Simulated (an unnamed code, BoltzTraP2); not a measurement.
**LaCuS2 (invented, alpha-NaFeO2 type): band edges, effective masses and transport**

How do electrons and holes move in LaCuS2 (invented, alpha-NaFeO2 type)? Find the band edges, their curvature and the transport coefficients against doping.

Calculated with the unnamed code; DFT PBE, scalar-relativistic, plane waves, PAW.

**1. The structure**

It takes space group R-3m (No. 166, trigonal). The conventional cell has a = 3.875 Å, b = 3.875 Å, c = 18.983 Å, α = 90.00°, β = 90.00°, γ = 120.00°. Cu has 6 S at 2.74 Å nearest. Nearest to La lie 6 S at 2.74 Å. S has 3 Cu at 2.74 Å and 3 La at 2.74 Å nearest. Farther neighbours and most contacts between anions are not listed.

**2. A first look on a coarse mesh**

A coarse mesh with broad smearing shows cheaply whether there is a gap and how far the cell is from rest. The later settings follow from it.

File input.yaml:

```yaml
crystal:
  lattice:
    - [1.937473, 1.1186, 6.327759]
    - [-1.937473, 1.1186, 6.327759]
    - [0.0, -2.237201, 6.327759]
  atoms:
    - { symbol: Cu, position: [1.0, 0.0, 0.0] }
    - { symbol: La, position: [0.5, 0.5, 0.5] }
    - { symbol: S, position: [0.25, 0.25, 0.25] }
    - { symbol: S, position: [0.75, 0.75, 0.75] }
kpoints:
  mp_grid: { grid: [6, 6, 6] }
hamiltonian:
  xc: pbe
scf:
  occupations: { method: gaussian, width: 0.1 }
output:
  forces: true
  stress: true
  eigenvalues: true
```

Command:

```sh
$ dft run input.yaml --threads 2 --pin off --max-ram 5120MiB --backend cpu --events-out ev --progress --plain --runs-dir out
```

Numbers of over 12 decimals in the logs are rounded to 6 here.

Output:

```text
basis.fft_grid_basis auto: the FFT boxes are laid along the combinations [[1, 0, -1], [0, 1, -1], [0, 0, 1]] of the cell's own vectors, 3.875, 3.875 and 6.712 Å long. The dense box has 27×27×45 points. Along the cell's own vectors, as sized, it would have 45×45×45, 2.78 times as many. Of the 12 symmetry operations that the crystal satisfies within crystal.symmetry.tolerance (time reversal apart; of a slab, those that [...]
Engine: dft, aarch64-unknown-linux-gnu
Pseudopotentials: kind: paw
Pseudopotential: Cu, paw, valence charge 19, recommended cutoff 420 eV (normal), Cu.paw
Pseudopotential: La, paw, valence charge 11, recommended cutoff 420 eV (normal), La.paw
Pseudopotential: S, paw, valence charge 6, recommended cutoff 420 eV (normal), S.paw
Functional definition: PBE
  parameter kappa = 0.804
  parameter beta = 0.066725
  exchange = pbe_x(kappa = kappa, mu = beta*pi^2/3)
  correlation = pbe_c(beta = beta)
Crystal: 4 atoms, lattice volume = 82.283 Å³
Basis set: ecut = 420 eV, 1617 PW (Γ), FFT grids on a1−a3, a2−a3, a3, exchange–correlation on 54×54×90 points (8 copies of the dense FFT grid, shifted against one another)
Bands: 26, of which v1, the nominal top of the filled ones, is band 21 counted from 1 (20 counted from 0)
Symmetry: 12 space group operations
Space group: R-3m (ITA 166), of the structure as read, at distance tolerance 4.3e-5 Å
k-points: 32 of 216
Non-local potential: Cu, projectors of the file, l = 0: 3, l = 1: 2, l = 2: 3, l = 3: 1
Non-local potential: La, projectors of the file, l = 0: 3, l = 1: 2, l = 2: 2, l = 3: 3
Non-local potential: S, projectors of the file, l = 0: 2, l = 1: 2, l = 2: 2
PAW form: soft (Blöchl's): semilocal exchange-correlation on the pseudo side does not see the compensation charge
PAW one-centre angular grid: Cu, 590 points (default); XC on 64 Gauss nodes
PAW one-centre angular grid: La, 590 points (default); XC on 64 Gauss nodes
PAW one-centre angular grid: S, 110 points (default); XC on 64 Gauss nodes
Initial density: superposition of atomic densities (neutral atoms: chi_scale 0, normalization atom), corrected by the library's trained network
Initial wavefunctions: pseudopotential atomic-orbital guess
Functional: x = pbe(κ = 0.804, μ = 0.219515), c = pbe(β = 0.066725)
SCF iter   1: F=—  HF=-14683.611700 eV  |F-HF|=—  |Δ(HF+E_count)|=         —  Δρ=2.05e-3  dr2=2.99e-3  ethr=1.77e-3  ⟨swp⟩=5.7  Hψ=3334  notcnv=0
preconditioner: auto → Resta (q_TF=auto, 2.439 Å⁻¹)  ε∞=8.3  [insulator: Δε(μ)=1.162 eV  Ē_g=8.549 eV  σ=0.100 eV  W_gap=1.00  n_scr=22 (ndim 8)  ℏωp=23.2 eV  f_vac=0.000  D(μ)=0.00/eV (n_scr^D=0)  ε∞_Penn≈8.3]
SCF iter   2: F=—  HF=-14683.610548 eV  |F-HF|=—  |Δ(HF+E_count)|=   1.15e-3  Δρ=1.36e-3  dr2=7.38e-4  ethr=7.12e-6  ⟨swp⟩=2.3  Hψ=1721  notcnv=0
SCF iter   3: F=—  HF=-14683.610922 eV  |F-HF|=—  |Δ(HF+E_count)|=   3.74e-4  Δρ=1.75e-3  dr2=1.81e-3  ethr=1.76e-6  ⟨swp⟩=2.0  Hψ=1472  notcnv=0
automatic band count: iteration 3 solves 25 bands in place of 26: the levels show a gap, and the empty bands left out lie too high to hold charge; the band table lists the bands solved (type scf.n_extra_bands for more)
SCF iter   4: F=—  HF=-14683.610524 eV  |F-HF|=—  |Δ(HF+E_count)|=   3.97e-4  Δρ=3.01e-4  dr2=4.33e-5  ethr=1.76e-6  ⟨swp⟩=2.0  Hψ=1472  notcnv=0
SCF iter   5: F=—  HF=-14683.610521 eV  |F-HF|=—  |Δ(HF+E_count)|=   3.42e-6  Δρ=6.89e-5  dr2=3.08e-6  ethr=1.03e-7  ⟨swp⟩=2.4  Hψ=1330  notcnv=0
SCF iter   6: F=—  HF=-14683.610522 eV  |F-HF|=—  |Δ(HF+E_count)|=   8.62e-7  Δρ=1.98e-5  dr2=2.54e-7  ethr=7.33e-9  ⟨swp⟩=2.0  Hψ=1242  notcnv=0
SCF iter   7: F=—  HF=-14683.610522 eV  |F-HF|=—  |Δ(HF+E_count)|=   1.44e-7  Δρ=1.55e-5  dr2=1.46e-7  ethr=2.38e-10  ⟨swp⟩=6.4  Hψ=3539  notcnv=0
SCF iter   8: F=-14683.610522 eV  HF=-14683.610522 eV  |F-HF|=5.35e-10  |Δ(HF+E_count)|=   1.13e-8  Δρ=1.98e-6  dr2=3.40e-9  ethr=2.38e-10  ⟨swp⟩=4.7  Hψ=3151  notcnv=0
SCF 1 converged in 8 iterations: F = -14683.610522 eV  dr2 = 3.40e-9
  greatest PAW one-centre occupation: 1.000 electrons in one spin orbital (limit 2), on the Cu atom at site 0 (counted from 0), in its partial waves of l = 0
SCF converged after 8 iterations
Free energy (F): -14683.610522 eV
Harris-Foulkes:  -14683.610522 eV  (|F-HF|=5.35e-10)
Internal energy: -14683.610522 eV  (E = F + TS)
E sigma→0 (E₀):  -14683.610522 eV
Fermi energy:    10.620087 eV
--- Per-component energies (eV) ---
  E_band       = -459.585638
  E_kinetic    = 713.063199
  E_local      = -6270.184918  (includes V_loc(G=0)·N_el)
  E_nonlocal   = 562.949762
  E_hartree    = 2765.025780
  E_xc         = -423.299413
  E_vxc        = -438.160745  (∫ρ·V_xc dr)
  E_paw        = -8297.868362  (= ΣΔE_a)
  E_vpaw       = -557.309184  (= ΣTr[D̂ρ^β])
  E_aug_tail   = 0.000309  (compensation charges beyond the density's cutoff)
  E_ewald      = -3733.296879
  E_smearing   = -0.000000  (= −TS)
  E_closure    = -0.000000  (closes the sum)
  Σ components = -14683.610522   (vs F -14683.610522, Δ=0.00e0)
--- Forces (eV/Å), atoms counted from 1 ---
  atom   1  Cu     0.00000000     0.00000000    -0.00000000
  atom   2  La    -0.00000000     0.00000000     0.00000000
  atom   3  S      0.00000000    -0.00000005     1.77102732
  atom   4  S      0.00000000     0.00000005    -1.77102732
  max |Σ_I F_I| component: 6.57e-32 eV/Å
--- Stress (GPa, compression-positive) ---
       12.316200       0.000000       0.000000
        0.000000      12.316200       0.000000
        0.000000       0.000000       1.199570
  P = ⅓ Tr σ = 8.6107 GPa (86.107 kbar)
--- Band table (eV; the first three rows and the last of 32) ---
  k-point 0: bands = [... 17 lower, 8.8840, 8.9021, 9.1902, 9.1902, 11.9874, 12.7972, 12.8259, 12.8259]
  k-point 1: bands = [... 17 lower, 9.0228, 9.0869, 9.4111, 9.7573, 12.1161, 12.3844, 12.8590, 13.1214]
  k-point 2: bands = [... 17 lower, 9.0665, 9.2222, 9.6953, 9.7769, 11.7427, 12.6422, 12.9834, 13.0376]
  k-point 31: bands = [... 17 lower, 8.9117, 8.9117, 9.8469, 9.8469, 12.7510, 12.7510, 12.8266, 12.8339]
```

Elapsed: 2.9 s, on 2 threads of Arm Neoverse V1, shared host; peak memory 0.4 GiB; 5.5 s of CPU time.

Numbers from this step:

| Item | Value |
| --- | --- |
| free energy | -14683.6105 eV |
| pressure | 8.611 GPa |
| energy per atom | -3670.9026 eV |
| volume per atom | 20.57 Å³ |
| VBM k | 0, 0, -0.5 |
| CBM k | 0, -0.5, -0.5 |
| gap on the ground-state mesh | 1.138 eV |
| direct gap on the ground-state mesh | 1.461 eV |

Force by atom:

```
atom  x (eV/Å)  y (eV/Å)  z (eV/Å)  size
 Cu1      0.00      0.00      0.00  0.00
 La2      0.00      0.00      0.00  0.00
  S3      0.00      0.00      1.77  1.77
  S4      0.00      0.00     -1.77  1.77
```

The cell starts compressed (8.6 GPa), and the mesh shows a gap of 1.14 eV.

**3. Rough relaxation**

The start is far from rest, so a rough relaxation on the coarse mesh comes first.

Changes to input.yaml since step 2:

```diff
@@ -20 +20,6 @@
   eigenvalues: true
+relax:
+  adjacent_minimum: "off"
+  f_tol: 0.05
+  max_steps: 80
+  cell: { stress_tol: 0.5 }
```

Output:

```text
[...]
Crystal: 4 atoms, lattice volume = 82.283 Å³
Basis set: ecut = 420 eV, 1617 PW (Γ), FFT grids on a1−a3, a2−a3, a3, exchange–correlation on 54×54×90 points (8 copies of the dense FFT grid, shifted against one another)
Bands: 26, of which v1, the nominal top of the filled ones, is band 21 counted from 1 (20 counted from 0)
Symmetry: 12 space group operations
[...]
k-points: 32 of 216
[...]
SCF iter   1: F=—  HF=-14683.611700 eV  |F-HF|=—  |Δ(HF+E_count)|=         —  Δρ=2.05e-3  dr2=2.99e-3  ethr=1.77e-3  ⟨swp⟩=5.7  Hψ=3334  notcnv=0
[...]
SCF iter   8: F=-14683.610522 eV  HF=-14683.610522 eV  |F-HF|=5.73e-10  |Δ(HF+E_count)|=   1.03e-8  Δρ=1.95e-6  dr2=3.35e-9  ethr=2.38e-10  ⟨swp⟩=4.7  Hψ=3233  notcnv=0
SCF 1 converged in 8 iterations: F = -14683.610522 eV  dr2 = 3.35e-9
[...]
relax step   1: F+E_penalty+E_count = -14683.61052193 eV  Δ(F+E_penalty+E_count) = +0.000e0 eV  max|allowed force component| = 1.771e0 eV/Å  Δτ_max = 0.0000 Å  P = +8.611 GPa  Ω = 82.283 Å³  (8 SCF iters, dr2 threshold 1.00e-7 eV, accepted)
Crystal: 4 atoms, lattice volume = 89.142 Å³
Basis set: ecut = 420 eV, 1749 PW (Γ), FFT grids on a1−a3, a2−a3, a3, exchange–correlation on 54×54×90 points (8 copies of the dense FFT grid, shifted against one another)
[...]
iter 1 solved again at ethr=1.64e-3 eV; its pass at ethr=3.10e-3 eV (dr2=6.91e-1 eV) is discarded
[...]
SCF iter   9: F=-14684.096419 eV  HF=-14684.096419 eV  |F-HF|=6.20e-8  |Δ(HF+E_count)|=   1.01e-7  Δρ=1.24e-5  dr2=1.45e-7  ethr=9.52e-10  ⟨swp⟩=11.0  Hψ=4878  notcnv=0
SCF 2 converged in 9 iterations: F = -14684.096419 eV  dr2 = 1.45e-7
relax step   2: F+E_penalty+E_count = -14684.09641939 eV  Δ(F+E_penalty+E_count) = -4.859e-1 eV  max|allowed force component| = 3.636e-1 eV/Å  Δτ_max = 0.1950 Å  P = -2.951 GPa  Ω = 89.142 Å³  energy of the carried Pulay correction = -1.163e-3 eV  (9 SCF iters, dr2 threshold 4.00e-7 eV, accepted)
Crystal: 4 atoms, lattice volume = 86.604 Å³
Basis set: ecut = 420 eV, 1705 PW (Γ), FFT grids on a1−a3, a2−a3, a3, exchange–correlation on 54×54×90 points (8 copies of the dense FFT grid, shifted against one another)
[...]
SCF iter   8: F=-14684.242194 eV  HF=-14684.242194 eV  |F-HF|=1.58e-8  |Δ(HF+E_count)|=   9.03e-8  Δρ=8.13e-6  dr2=6.51e-8  ethr=9.52e-10  ⟨swp⟩=10.0  Hψ=4929  notcnv=0
SCF 3 converged in 8 iterations: F = -14684.242194 eV  dr2 = 6.51e-8
relax step   3: F+E_penalty+E_count = -14684.24219379 eV  Δ(F+E_penalty+E_count) = -1.458e-1 eV  max|allowed force component| = 2.253e-2 eV/Å  Δτ_max = 0.0243 Å  P = -1.048 GPa  Ω = 86.604 Å³  energy of the carried Pulay correction = -7.437e-4 eV  (8 SCF iters, dr2 threshold 4.00e-7 eV, accepted)
[...]
relax step   4: F+E_penalty+E_count = -14684.28179654 eV  Δ(F+E_penalty+E_count) = -3.960e-2 eV  max|allowed force component| = 2.172e-2 eV/Å  Δτ_max = 0.0106 Å  P = +0.323 GPa  Ω = 84.205 Å³  energy of the carried Pulay correction = -3.355e-4 eV  (8 SCF iters, dr2 threshold 4.00e-7 eV, accepted)
[...]
relax step   5: F+E_penalty+E_count = -14684.28246244 eV  Δ(F+E_penalty+E_count) = -6.659e-4 eV  max|allowed force component| = 2.192e-2 eV/Å  Δτ_max = 0.0000 Å  P = +0.342 GPa  Ω = 84.205 Å³  stress off target by 5.03e-1 GPa  SCF on the basis re-selected at this cell (its energy is not comparable with the rows above)  (6 SCF iters)
[...]
relax step   6: F+E_penalty+E_count = -14684.28348903 eV  Δ(F+E_penalty+E_count) = -1.027e-3 eV  max|allowed force component| = 1.220e-2 eV/Å  Δτ_max = 0.0005 Å  P = +0.043 GPa  Ω = 84.451 Å³  energy of the carried Pulay correction = -4.280e-5 eV  (6 SCF iters, dr2 threshold 4.00e-7 eV, accepted)
[...]
SCF iter   5: F=-14684.283533 eV  HF=-14684.283533 eV  |F-HF|=9.95e-10  |Δ(HF+E_count)|=   1.74e-8  Δρ=1.89e-6  dr2=2.53e-9  ethr=9.52e-12  ⟨swp⟩=3.0  Hψ=2823  notcnv=0
SCF 7 converged in 5 iterations: F = -14684.283533 eV  dr2 = 2.53e-9
relax step   7: F+E_penalty+E_count = -14684.28353254 eV  Δ(F+E_penalty+E_count) = -4.351e-5 eV  max|allowed force component| = 1.222e-2 eV/Å  Δτ_max = 0.0000 Å  P = +0.041 GPa  Ω = 84.451 Å³  stress off target by 6.41e-2 GPa  SCF on the basis re-selected at this cell (its energy is not comparable with the rows above)  (5 SCF iters)
[...]
SCF converged after 5 iterations
Free energy (F): -14684.283533 eV
[...]
Internal energy: -14684.283533 eV  (E = F + TS)
E sigma→0 (E₀):  -14684.283533 eV
Fermi energy:    10.492075 eV
[...]
--- Forces (eV/Å), atoms counted from 1 ---
  atom   1  Cu     0.00000000     0.00000000     0.00000000
  atom   2  La     0.00000000    -0.00000000     0.00000000
  atom   3  S      0.00000000    -0.00000000     0.01221883
  atom   4  S      0.00000000     0.00000000    -0.01221883
  max |Σ_I F_I| component: 4.21e-30 eV/Å
--- Stress (GPa, compression-positive) ---
        0.064086       0.000000       0.000000
        0.000000       0.064086       0.000000
        0.000000       0.000000      -0.004075
  P = ⅓ Tr σ = 0.0414 GPa (0.414 kbar)
--- Band table (eV; the first three rows and the last of 32) ---
  k-point 0: bands = [... 17 lower, 8.5535, 8.9483, 9.0377, 9.0377, 11.7817, 12.1218, 12.3988, 12.3988, ... 1 higher]
  k-point 1: bands = [... 17 lower, 8.5666, 8.7018, 9.2038, 9.5138, 11.6843, 12.1754, 12.3054, 12.6126, ... 1 higher]
  k-point 2: bands = [... 17 lower, 8.5734, 8.6304, 9.3238, 9.5425, 11.7646, 12.1458, 12.3659, 12.5774, ... 1 higher]
  k-point 31: bands = [... 17 lower, 8.3960, 8.4676, 9.6880, 9.6880, 11.7261, 12.1684, 12.1684, 12.2332, ... 1 higher]
--- Relaxed structure (5 steps of the walk, 5 accepted, 2 SCFs on fresh bases) ---
  F+E_penalty+E_count = -14684.28353254 eV   max|allowed force component| = 1.222e-2 eV/Å   (the final SCF, on the basis selected at the relaxed cell)
  cell:  # Å, volume = 84.4515 Å³
    - [2.072686, 1.196666, 5.674785]
    - [-2.072686, 1.196666, 5.674785]
    - [0, -2.393332, 5.674785]
  atoms:
    - { symbol: Cu, position: [1.0, -5.551115123125783e-17, 0.0] }
    - { symbol: La, position: [0.5, 0.5, 0.5] }
    - { symbol: S, position: [0.259524, 0.259524, 0.259524] }
    - { symbol: S, position: [0.740476, 0.740476, 0.740476] }
```

Elapsed: 22 s, on 2 threads; peak memory 0.42 GiB.

Relaxation path:

```
step  energy less that of the first step (eV)  largest force component (eV/Å)  pressure (GPa)  volume (Å³)
   1                                   0.0000                          1.7710            8.61        82.28
   2                                  -0.4859                          0.3636           -2.95        89.14
   3                                  -0.6317                          0.0225           -1.05        86.60
   4                                  -0.6713                          0.0217            0.32        84.20
  5*                                  -0.6719                          0.0219            0.34        84.20
   6                                  -0.6730                          0.0122            0.04        84.45
  7*                                  -0.6730                          0.0122            0.04        84.45
```

Relaxation steps marked * repeat the geometry before them on a plane-wave basis chosen anew for their cell, so energy and pressure can jump there.

The run keeps the 12 symmetry operations that it works with, so distortions that break them were not tested.

```
conventional cell, symmetrised  before   after   change
                         a (Å)   3.875   4.145   +7.0 %
                         b (Å)   3.875   4.145   +7.0 %
                         c (Å)  18.983  17.024  -10.3 %
              volume (Å³/atom)   20.57   21.11   +2.6 %
```

The atoms that moved most (Å, as changes of fractional coordinates times the final cell):

```
atom     dx     dy      dz  length
  S4  0.000  0.000  -0.162   0.162
  S3  0.000  0.000   0.162   0.162
```

This step gave:

```yaml
free_energy: -14684.2835 eV
pressure: 0.04137 GPa
energy_per_atom: -3671.0709 eV
volume_per_atom: 21.11 Å³
gap_on_the_ground_state_mesh: 1.559 eV
direct_gap_on_the_ground_state_mesh: 1.814 eV
```

The relaxation ends with a largest force component of 0.012 eV/Å and a pressure of 0.04 GPa.

**4. Relaxing the structure**

Gaps and masses hang on the geometry, which is therefore relaxed at this level first.

File input.yaml:

```yaml
crystal:
  lattice:
    - [2.0726864147, 1.19666591, 5.6747853072]
    - [-2.0726864147, 1.19666591, 5.6747853072]
    - [0.0, -2.3933322684, 5.6747852127]
  atoms:
    - { symbol: Cu, position: [1.0, 0.0, 0.0] }
    - { symbol: La, position: [0.5, 0.5, 0.5] }
    - { symbol: S, position: [0.2595237758, 0.2595237758, 0.2595237758] }
    - { symbol: S, position: [0.7404762242, 0.7404762242, 0.7404762242] }
kpoints:
  mp_grid: { grid: [9, 9, 9] }
hamiltonian:
  xc: pbe
scf:
  occupations: { method: gaussian, width: 0.02 }
output:
  forces: true
  stress: true
  eigenvalues: true
relax:
  adjacent_minimum: "off"
  f_tol: 0.005
  max_steps: 80
  cell: { stress_tol: 0.05 }
```

Output:

```text
[...]
Crystal: 4 atoms, lattice volume = 84.451 Å³
Basis set: ecut = 420 eV, 1633 PW (Γ), FFT grids on a1−a3, a2−a3, a3, exchange–correlation on 60×60×90 points (8 copies of the dense FFT grid, shifted against one another)
Bands: 26, of which v1, the nominal top of the filled ones, is band 21 counted from 1 (20 counted from 0)
Symmetry: 12 space group operations
[...]
--- Relaxed structure (3 steps of the walk, 2 accepted, 1 SCFs on fresh bases) ---
[...]
cell:  # Å, volume = 84.4580 Å³
    - [2.073342, 1.197044, 5.671635]
    - [-2.073342, 1.197044, 5.671635]
    - [0, -2.394089, 5.671635]
  atoms:
    - { symbol: Cu, position: [1.0, 5.551115123125783e-17, 0.0] }
    - { symbol: La, position: [0.500000, 0.500000, 0.500000] }
    - { symbol: S, position: [0.259619, 0.259619, 0.259619] }
    - { symbol: S, position: [0.740381, 0.740381, 0.740381] }
[key lines of the parts left out:]
SCF converged after 4 iterations
Free energy (F): -14684.284534 eV
Fermi energy:    10.522051 eV
P = ⅓ Tr σ = -0.0032 GPa (-0.032 kbar)
```

It took 27 s on 2 threads; peak memory 0.5 GiB.

Little changed from the start: no atom moved by 0.005 Å and no cell edge by 0.1 %.

Numbers from this step:

```
free energy                         : -14684.2845 eV
pressure                            : -0.003218 GPa
energy per atom                     : -3671.0711 eV
VBM k                               : 0.2222, 0.4444, -0.3333
CBM k                               : 0.1111, -0.4444, -0.4444
gap on the ground-state mesh        : 1.553 eV
direct gap on the ground-state mesh : 1.809 eV
```

**5. Tighter thresholds**

The runs that follow take small differences, which need a base closer to rest than an ordinary relaxation gives.

File input.yaml:

```yaml
crystal:
  lattice:
    - [2.073341945, 1.1970443807, 5.671634783]
    - [-2.073341945, 1.1970443807, 5.671634783]
    - [0.0, -2.3940892095, 5.6716346884]
  atoms:
    - { symbol: Cu, position: [1.0, 0.0, 0.0] }
    - { symbol: La, position: [0.5, 0.5, 0.5] }
    - { symbol: S, position: [0.2596190148, 0.2596190148, 0.2596190148] }
    - { symbol: S, position: [0.7403809852, 0.7403809852, 0.7403809852] }
kpoints:
  mp_grid: { grid: [9, 9, 9] }
hamiltonian:
  xc: pbe
scf:
  occupations: { method: fixed }
output:
  forces: true
  stress: true
  eigenvalues: true
relax:
  adjacent_minimum: "off"
  f_tol: 0.001
  max_steps: 60
  cell: { stress_tol: 0.01 }
```

Output:

```text
[...]
Crystal: 4 atoms, lattice volume = 84.458 Å³
Basis set: ecut = 420 eV, 1639 PW (Γ), FFT grids on a1−a3, a2−a3, a3, exchange–correlation on 60×60×90 points (8 copies of the dense FFT grid, shifted against one another)
Bands: 26, of which v1, the nominal top of the filled ones, is band 21 counted from 1 (20 counted from 0)
Symmetry: 12 space group operations
[...]
cell:  # Å, volume = 84.4467 Å³
    - [2.073492, 1.197131, 5.670058]
    - [-2.073492, 1.197131, 5.670058]
    - [0, -2.394262, 5.670058]
  atoms:
    - { symbol: Cu, position: [1.000000, -1.1102230246251565e-16, 0.0] }
    - { symbol: La, position: [0.500000, 0.500000, 0.500000] }
    - { symbol: S, position: [0.259627, 0.259627, 0.259627] }
    - { symbol: S, position: [0.740373, 0.740373, 0.740373] }
[key lines of the parts left out:]
SCF converged after 6 iterations
Free energy (F): -14684.284536 eV
Fermi energy:    9.747503 eV
P = ⅓ Tr σ = 0.0009 GPa (0.009 kbar)
```

It took 21 s on 2 threads; peak memory 0.5 GiB; 41 s of CPU time.

Little changed from the start: no atom moved by 0.005 Å and no cell edge by 0.1 %.

Numbers from this step:

* pressure: 9.22e-4 GPa
* direct gap on the ground-state mesh: 1.810 eV

(Part 1 of 4 ends here.)

[Launcher and loader lines and one remark on files are left out of these logs.]

[Logs are printed without paths, hosts, clocks, repeated set-up lines and the standing remarks that a program may print on its own settings, such as how far it seeks lower states.]

[Hosts, paths, dates, database ids (printed as entryN), source tags and the programs' standing remarks are cut or masked in the printed files.]
